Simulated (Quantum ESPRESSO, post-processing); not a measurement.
# MgO, rock salt type, strained in the (001) plane, stepped through biaxial strain in the plane, part 2 of 2

What law, if any, do the results for MgO, rock salt type, strained in the (001) plane follow against biaxial strain in the plane?

Quantum ESPRESSO 7.5; plane-wave DFT, PBE, GBRV ultrasoft pseudopotentials.

So far. Step 6 (Relaxing cell and ions, -3 %):  The last row is no step: it is a fresh SCF in the final cell with a new plane-wave basis, -2 meV from the row before. Step 9 (Variable-cell relaxation, 3 %):  The last row is no step: it is a fresh SCF in the final cell with a new plane-wave basis, +1 meV from the row before.

**12. Relaxing cell and ions, 4 %**

File m8.relax.in:

```
&control
  prefix = 'm8.relax'
  outdir = './out'
  pseudo_dir = './pseudo'
  nstep = 40
  forc_conv_thr = 0.001
  calculation = 'vc-relax'
/
&system
  ibrav = 0
  nat = 4
  ntyp = 2
  ecutwfc = 50
  ecutrho = 250
  occupations = 'fixed'
/
&electrons
  conv_thr = 1e-10
  mixing_beta = 0.6
  electron_maxstep = 120
/
&ions
/
&cell
  cell_dofree = 'z'
  press_conv_thr = 0.3
/
ATOMIC_SPECIES
  Mg  24.3050  mg_pbe_v1.4.uspp.F.UPF
  O   15.9990  o_pbe_v1.2.uspp.F.UPF
CELL_PARAMETERS angstrom
  3.12771595032000 0.00000000000000 0.00000000000000
  0.00000000000000 3.12771595032000 0.00000000000000
  0.00000000000000 0.00000000000000 4.25313238300000
ATOMIC_POSITIONS crystal
  Mg  0.000000000000 0.000000000000 0.000000000000
  O   0.500000000000 0.500000000000 0.000000000000
  Mg  0.500000000000 0.500000000000 0.500000000000
  O   0.000000000000 0.000000000000 0.500000000000
K_POINTS automatic
  8 8 6 0 0 0
```

Run with:

```
> OMP_NUM_THREADS=1 mpirun -n 4 pw.x -nk 4 -in m8.relax.in > m8.relax.out
```

Run time: 21 s. Hardware: 4 MPI ranks of AMD EPYC 9R14 (Zen 4), shared host; peak memory 0.35 GiB; 81 s of CPU time.

The steps of the relaxation:

| step | energy less that of the first step (eV) | largest force (eV/Å) | volume (Å³) |
| --- | --- | --- | --- |
| 1 | 0.0000 | 0.0000 | 41.61 |
| 2 | -0.0152 | 0.0000 | 41.14 |
| 3 | -0.0214 | 0.0000 | 40.63 |
| 4 | -0.0214 | 0.0000 | 40.62 |
| 5 | -0.0198 | 0.0000 | 40.62 |

| conventional cell, symmetrised | before | after | change |
| --- | --- | --- | --- |
| a (Å) | 3.128 | 3.128 | -0.0 % |
| b (Å) | 3.128 | 3.128 | -0.0 % |
| c (Å) | 4.253 | 4.152 | -2.4 % |
| volume (Å³/atom) | 10.40 | 10.15 | -2.4 % |

Final coordinates:

```xyz
4
Lattice="3.1277 0.0000 0.0000 0.0000 3.1277 0.0000 0.0000 0.0000 4.1519" Properties=species:S:1:pos:R:3 pbc="T T T"
Mg    0.0000    0.0000    0.0000
O     1.5639    1.5639    0.0000
Mg    1.5639    1.5639    2.0760
O     0.0000    0.0000    2.0760
```

 The last row is no step: it is a fresh SCF in the final cell with a new plane-wave basis, +2 meV from the row before.

This step gave:

```
free energy                    : -4295.8742 eV
valence top, on the run's zero : 6.901 eV
```

**13. Self-consistent run, 4 %**

File m8.scf.in:

```
&control
  prefix = 'm8.scf'
  outdir = './out'
  pseudo_dir = './pseudo'
  calculation = 'scf'
  tprnfor = .true.
/
&system
  ibrav = 0
  nat = 4
  ntyp = 2
  ecutwfc = 40
  ecutrho = 200
  occupations = 'fixed'
  nbnd = 20
/
&electrons
  conv_thr = 1e-09
  mixing_beta = 0.6
  electron_maxstep = 120
/
ATOMIC_SPECIES
  Mg  24.3050  mg_pbe_v1.4.uspp.F.UPF
  O   15.9990  o_pbe_v1.2.uspp.F.UPF
CELL_PARAMETERS angstrom
  3.12771595000000 0.00000000000000 0.00000000000000
  0.00000000000000 3.12771595000000 0.00000000000000
  0.00000000000000 0.00000000000000 4.15191894700000
ATOMIC_POSITIONS crystal
  Mg  0.000000000000 0.000000000000 0.000000000000
  O   0.500000000000 0.500000000000 0.000000000000
  Mg  0.500000000000 0.500000000000 0.500000000000
  O   0.000000000000 0.000000000000 0.500000000000
K_POINTS automatic
  8 8 6 0 0 0
```

Run with:

```
> OMP_NUM_THREADS=1 mpirun -n 4 pw.x -nk 4 -in m8.scf.in > m8.scf.out
```

Elapsed: 4.2 s, on 4 MPI ranks; peak memory 0.3 GiB; 16 s of CPU time.

Read from the output:

| Property | Result |
| --- | --- |
| free energy | -4295.8604 eV |
| valence top, on the run's zero | 6.902 eV |
| conduction bottom, on the run's zero | 10.83 eV |
| gap by band count | 3.931 eV |

**14. Complex band structure, 4 %**

File m8.cbs.in:

```
&inputcond
  outdir = './out'
  prefixl = 'm8.scf'
  band_file = 'm8.cbs'
  ikind = 0
  ewind = 4.0
  epsproj = 1e-05
  nz1 = 7
  energy0 = 7.05
  denergy = -0.15
/
3
  0.00000000 0.00000000 1.00000000
  0.50000000 0.00000000 1.00000000
  0.50000000 0.50000000 1.00000000
55
```

Run with:

```
> OMP_NUM_THREADS=1 mpirun -n 4 pwcond.x -in m8.cbs.in > m8.cbs.out
```

Elapsed: 21 s, on 4 MPI ranks; peak memory 0.24 GiB.

K across = (0, 0) in the cell's reciprocal vectors; values within 0.0025 1/Å of each other count once, columns are sorted by size at each energy, a dash where no further value was kept. The Im kz of the slowest decaying states by energy, zero at the highest filled level of the SCF mesh:

| energy (eV) | decay 1 (Å⁻¹) | decay 2 (Å⁻¹) | decay 3 (Å⁻¹) |
| --- | --- | --- | --- |
| -1.05 | 0.901 | 1.60 | 1.91 |
| -0.60 | 0.904 | 1.56 | 1.88 |
| -0.30 | 0.904 | 1.54 | 1.86 |
| 0.00 | 0.13 | 0.903 | 1.51 |
| 0.15 | 0.174 | 0.271 | 0.902 |
| 0.45 | 0.231 | 0.454 | 0.9 |
| 0.90 | 0.28 | 0.606 | 0.895 |
| 1.20 | 0.298 | 0.676 | 0.89 |
| 1.65 | 0.311 | 0.754 | 0.882 |
| 2.10 | 0.309 | 0.812 | 0.872 |
| 2.40 | 0.3 | 0.843 | 0.864 |
| 2.85 | 0.272 | 0.851 | 0.881 |
| 3.15 | 0.241 | 0.841 | 0.902 |
| 3.60 | 0.167 | 0.825 | 0.927 |
| 3.90 | 0.052 | 0.813 | 0.941 |
| 4.35 | 0.794 | 0.958 | 1.06 |
| 4.80 | 0.773 | 0.97 | 1.00 |
| 5.10 | 0.758 | 0.964 | 0.977 |
| 5.55 | 0.733 | 0.899 | 0.984 |
| 5.85 | 0.715 | 0.854 | 0.987 |
| 6.30 | 0.686 | 0.781 | 0.989 |
| 6.60 | 0.664 | 0.728 | 0.989 |
| 7.05 | 0.628 | 0.64 | 0.988 |

**15. The series side by side**

The series in one table, energies over the lowest:

| biaxial strain in the plane | energy (eV) | gap on the mesh (eV) | peak of the slowest decay at Γ (1/Å) | energy of that peak over the valence top (eV) |
| --- | --- | --- | --- | --- |
| -4 % | 0.1399 | 4.884 | 0.324 | 2.25 |
| -3 % | 0.0763 | 4.79 | 0.324 | 2.25 |
| -2 % | 0.0333 | 4.691 | 0.323 | 2.25 |
| -1 % | 0.0085 | 4.591 | 0.322 | 2.1 |
| 0 % | 0.0000 | 4.49 | 0.32 | 2.1 |
| 1 % | 0.0065 | 4.351 | 0.319 | 2.1 |
| 2 % | 0.0251 | 4.211 | 0.317 | 1.95 |
| 3 % | 0.0551 | 4.07 | 0.315 | 1.95 |
| 4 % | 0.0949 | 3.931 | 0.312 | 1.8 |

**16. The arithmetic**

Within ±2 % E = 72.7 eV × ε². With E = V M ε² for equal strain along both axes, M = 72.7/38.47 Å³ × 160.2 = 303 GPa.

**17. What came out**

```json
{
 "gap on the mesh, at -4 % and at 4 %": "4.88, 3.93 eV",
 "peak of the slowest decay at Γ, at -4 % and at 4 %": "0.32, 0.31 1/Å",
 "energy of that peak over the valence top, at -4 % and at 4 %": "2.25, 1.80 eV",
 "biaxial modulus, with c free": "303 GPa"
}
```

In words: The series holds 9 members; biaxial modulus, with c free: 303 GPa (PBE, GBRV ultrasoft). From -4 % to 4 % the gap on the mesh falls from 4.88 to 3.93 eV. From -4 % to 4 % the peak of the slowest decay at Γ falls from 0.32 to 0.31 1/Å. From -4 % to 4 % the energy of that peak over the valence top falls from 2.25 to 1.80 eV. Atoms keep their symmetric sites, so polar or tilted distortions are left out; semilocal gaps and decay constants are too small; no spin-orbit coupling; three points across.

[Logs are printed without paths, hosts, clocks, repeated set-up lines and the standing remarks that a program may print on its own settings, such as how far it seeks lower states.]

[Hosts, paths, dates, database ids (printed as entryN), source tags and the programs' standing remarks are cut or masked in the printed files.]

[Maps of the electrostatic potential energy from the unnamed code leave out the sawtooth potential of an applied field or a dipole correction, so their vacuum need not be flat; planar profiles and work functions include it.]
